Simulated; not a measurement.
# MgO (4H polytype) (P6_3mc): the gap up the ladder of methods, part 2 of 2

Aim: the gap of MgO (4H polytype) (P6_3mc) at several levels of theory on one structure, with the time that each takes.

Density functionals, hybrids and G0W0, plane waves, PAW. Known limits of the many-body steps: finite bands, screening cutoff and k mesh; no spin-orbit coupling in G0W0; screening cutoff under 40 eV in some runs.

So far. Step 5 (G0W0@LDA, 6×6×2 mesh, 274 empty bands, screening to 120 …): Over 13 of 14 irreducible mesh points the G0W0 gap is 5.888 eV, direct, at k = Γ. The LDA gap of this run on the mesh is 3.690 eV. The two states that bound the G0W0 gap lie that far apart at the start, so the correction of the gap is 5.888 − 3.690 = +2.198 eV. Step 6 (G0W0@HSE06, 6×6×2 mesh, 274 empty bands, screening to …): Over 13 of 14 irreducible mesh points the G0W0 gap is 6.745 eV, direct, at k = Γ.

The structure was built from a prototype and need not be the compound's stable phase.

In doubt: masses and optical values from hybrid runs of this build are listed as unsure (steps 6, 7), which bears on the screening that GW takes from such a start.

## 7. G0W0@PBE0, 6×6×2 mesh, 274 empty bands, screening to 120 eV, PAW set soft_1 files

This step: G0W0 on PBE0, plane waves, PAW; PAW set soft_1.

The input, input.yaml:

```yaml
crystal:
  lattice:
    - [3.2156474705, 0.0, 0.0]
    - [-1.6078237353, 2.7848323991, 0.0]
    - [0.0, 0.0, 10.2832698745]
  atoms:
    - { symbol: Mg, position: [0.0, 0.0, -0.0022218417] }
    - { symbol: Mg, position: [0.3333333333, 0.6666666667, 0.2491126581] }
    - { symbol: Mg, position: [0.0, 0.0, 0.4977781583] }
    - { symbol: Mg, position: [0.6666666667, 0.3333333333, 0.7491126581] }
    - { symbol: O, position: [0.0, 0.0, 0.1892272191] }
    - { symbol: O, position: [0.3333333333, 0.6666666667, 0.4388819645] }
    - { symbol: O, position: [0.0, 0.0, 0.6892272191] }
    - { symbol: O, position: [0.6666666667, 0.3333333333, 0.9388819645] }
kpoints:
  mp_grid: { grid: [6, 6, 2] }
hamiltonian:
  xc: pbe0
  pseudopotentials: { kind: paw, paw: { folder: soft_1 } }
scf:
  occupations: { method: fixed }
gw:
  n_empty_bands: 274
  ecut_chi: 120.0
  qp_bands: [v2, c2]
  qp_kpoints: band_edges
  screening: { model: contour_deformation }
```

On the command line:

```sh
$ dft run input.yaml --threads 4 --pin off --max-ram 17510MiB --backend cpu --events-out ev --progress --plain --runs-dir out
```

Numbers of over 12 decimals in the logs are rounded to 6 here.

Output:

```text
[...]
Crystal: 8 atoms, lattice volume = 92.087 Å³
Basis set: ecut = 420 eV, 1823 PW (Γ)
Bands: 40, of which v1, the nominal top of the filled ones, is band 32 counted from 1 (31 counted from 0)
Symmetry: 12 space group operations
[...]
k-points: 14 of 72
[...]
SCF iter   1: F=—  HF=-9976.311962 eV  |F-HF|=—  |Δ(HF+E_count)|=         —  Δρ=7.24e-2  dr2=4.08e0  ethr=1.00e-1  ⟨swp⟩=7.1  Hψ=1798  notcnv=0
[...]
1    33     10.3452    -8.0736    -2.9453   -11.5984  0.8709    10.9263    10.9248  root
     1    34     10.3452    -8.0736    -2.9453   -11.5984  0.8709    10.9263    10.9248  root
[...]
12    31      2.6813   -25.4749     3.7705   -21.2676  0.8126     2.2429     2.2445  root
    12    32      3.0248   -25.9103     3.7490   -21.7828  0.8133     2.6451     2.6462  root
    12    33     13.9633    -5.0879    -3.4444    -9.0496  0.8635    14.4824    14.4806  root
    12    34     13.9633    -5.0879    -3.4444    -9.0496  0.8635    14.4824    14.4806  root
[key lines of the parts left out:]
Free energy (F): -9977.424003 eV
Fermi energy:    3.351609 eV
```

It took 5.3 min on 4 threads of Arm Neoverse V1, shared host; peak memory 1.9 GiB.

Numbers from this step:

```yaml
bands_summed: 306
rpa_eps_infinity_on_this_mesh_eigenvalues: 2.344, 2.344, 2.364
plane_waves_in_the_screening_matrix: 265
g0w0_gap_over_the_corrected_points: 6.970 eV
k_of_the_valence_top: 0, 0, 0
k_of_the_conduction_bottom: 0, 0, 0
starting_gap_on_the_mesh: 6.143 eV
z_at_the_valence_top: 0.8146
z_at_the_conduction_bottom: 0.8770
least_direct_g0w0_gap_over_the_corrected_points: 6.970 eV
```

Over 13 of 14 irreducible mesh points the G0W0 gap is 6.970 eV, direct, at k = Γ. The PBE0 gap of this run on the mesh is 6.143 eV. The two states that bound the G0W0 gap lie that far apart at the start, so the correction of the gap is 6.970 − 6.143 = +0.827 eV. G0W0@PBE0 against G0W0@HSE06 with 306 bands: 6.970 − 6.745 = +0.225 eV, with the same mesh, files and cutoffs, and both edges at the same k points.

## 8. The ladder

Each gap is the least one over the points named; times are wall times on shared hosts, not benchmarks. A G0W0 time includes the run's own self-consistent start. Runs with listed points see these and the mesh alone, so an edge that moves elsewhere is missed. Rows marked * are further runs, not shown as steps, whose inputs differ from the G0W0 step on the same start in the columns given; solver thresholds can differ too.

```tsv
level	mesh	files, cutoff	bands summed, screening	points	gap (eV)	valence top	conduction bottom	least direct gap (eV)	time
LDA	12×12×2	soft_1 PAW, 420 eV	-	mesh and path	3.690	Γ	Γ	3.690	6.6 s
HSE06	6×6×2	soft_1 PAW, 420 eV	-	mesh and listed points	5.430	Γ	Γ	5.430	34 s
PBE0	6×6×2	soft_1 PAW, 420 eV	-	mesh and listed points	6.143	Γ	Γ	6.143	35 s
G0W0@LDA*	6×6×2	soft_1 PAW, 420 eV	77, 36 eV	13 of 14 irreducible mesh points	5.830	Γ	Γ	5.830	19 s
G0W0@LDA*	6×6×2	soft_1 PAW, 420 eV	159, 72 eV	13 of 14 irreducible mesh points	5.699	Γ	Γ	5.699	50 s
G0W0@LDA	6×6×2	soft_1 PAW, 420 eV	306, 120 eV	13 of 14 irreducible mesh points	5.888	Γ	Γ	5.888	3.3 min
G0W0@HSE06	6×6×2	soft_1 PAW, 420 eV	306, 120 eV	13 of 14 irreducible mesh points	6.745	Γ	Γ	6.745	4.9 min
G0W0@PBE0	6×6×2	soft_1 PAW, 420 eV	306, 120 eV	13 of 14 irreducible mesh points	6.970	Γ	Γ	6.970	5.3 min
```

## 9. What came out

| Quantity | Value |
| --- | --- |
| LDA, over mesh and path | 3.690 eV |
| HSE06, over mesh and listed points | 5.430 eV |
| PBE0, over mesh and listed points | 6.143 eV |
| G0W0@LDA (306 bands, 6×6×2), over 13 of 14 irreducible mesh points | 5.888 eV |
| G0W0@HSE06, over 13 of 14 irreducible mesh points | 6.745 eV |
| G0W0@PBE0, over 13 of 14 irreducible mesh points | 6.970 eV |
| known limits | finite bands, screening cutoff and k mesh; no spin-orbit coupling in G0W0; screening cutoff under 40 eV in some runs |

What this shows: The rows run from 3.690 eV (LDA) to 6.970 eV (G0W0@PBE0). They differ in mesh, bands and screening cutoff of G0W0 and the points over which the gap was sought as well as in level, so only pairs that share these are like for like. PBE0 against HSE06: 6.143 − 5.430 = +0.713 eV, with the same mesh, files and cutoff, and both edges at the same k points. G0W0@HSE06 against G0W0@LDA with 306 bands: 6.745 − 5.888 = +0.857 eV, with the same mesh, files and cutoffs, and both edges at the same k points. G0W0@PBE0 against G0W0@HSE06 with 306 bands: 6.970 − 6.745 = +0.225 eV, with the same mesh, files and cutoffs, and both edges at the same k points. G0W0@LDA (306 bands, 6×6×2) moves the gap of its own start on the mesh by 5.888 − 3.690 = +2.198 eV, between the same two levels. Both edges that LDA shows over mesh and path lie at k points where levels were corrected. Levels at other points were not corrected, so a lower G0W0 gap elsewhere in the zone is not ruled out. G0W0@HSE06 moves the gap of its own start on the mesh by 6.745 − 5.430 = +1.315 eV, between the same two levels. Both edges that HSE06 shows over mesh and listed points lie at k points where levels were corrected. Levels at other points were not corrected, so a lower G0W0 gap elsewhere in the zone is not ruled out. G0W0@PBE0 moves the gap of its own start on the mesh by 6.970 − 6.143 = +0.827 eV, between the same two levels. Both edges that PBE0 shows over mesh and listed points lie at k points where levels were corrected. Levels at other points were not corrected, so a lower G0W0 gap elsewhere in the zone is not ruled out. For G0W0@LDA: from 77 bands and 36 eV to 306 bands and 120 eV the gap moves by 5.888 − 5.830 = +0.058 eV (rung by rung 5.830, 5.699, 5.888 eV); bands and screening cutoff rise together, so their parts are not told apart. The gap turns back along the series (5.830, 5.699, 5.888 eV), so no line is drawn and the limit is not known. The other G0W0 rows are shown at one basis each (306 bands), so their distance from the limit is not known here. The G0W0 runs are scalar-relativistic. No pair of G0W0 runs that differ in the mesh alone is shown (6×6×2 is a supercell whose nearest images lie 19 Å apart), so the error from the mesh is not known here. G0W0@LDA runs of this series with other atomic data on the same mesh, not shown as steps, give 6.033 eV (hard PAW, 930 eV, 439 bands, screening to 156 eV); where bands and cutoffs differ too, the part of the files is not isolated. A screening cutoff under 40 eV is crude: G0W0@LDA with 77 bands at 36 eV.

[Paths, hosts, dates, memory and timing lines, banners, echoed tables and standing remarks are left out of the program output.]

[Logs are printed without paths, hosts, clocks, repeated set-up lines and the standing remarks that a program may print on its own settings, such as how far it seeks lower states.]

[Runs of the session that timed out or met a known fault of the program may be left out.]

[Cells called generated may have been cut or substituted from an entry of the Crystallography Open Database or the Materials Project.]

[Hosts, paths, dates, database ids (printed as entryN), source tags and the programs' standing remarks are cut or masked in the printed files.]

[Where an RPA ε∞ is given, it is that of the G0W0 mesh and is not shown converged in it. Names of k-points follow the symmetry that the program found, which can be lower than the space group named. Band edges on a path are those of the sampled points; other points can move an edge, and change direct to indirect where valleys lie close.]

[Hybrid gaps are those of their k-mesh and are not shown converged in it.]
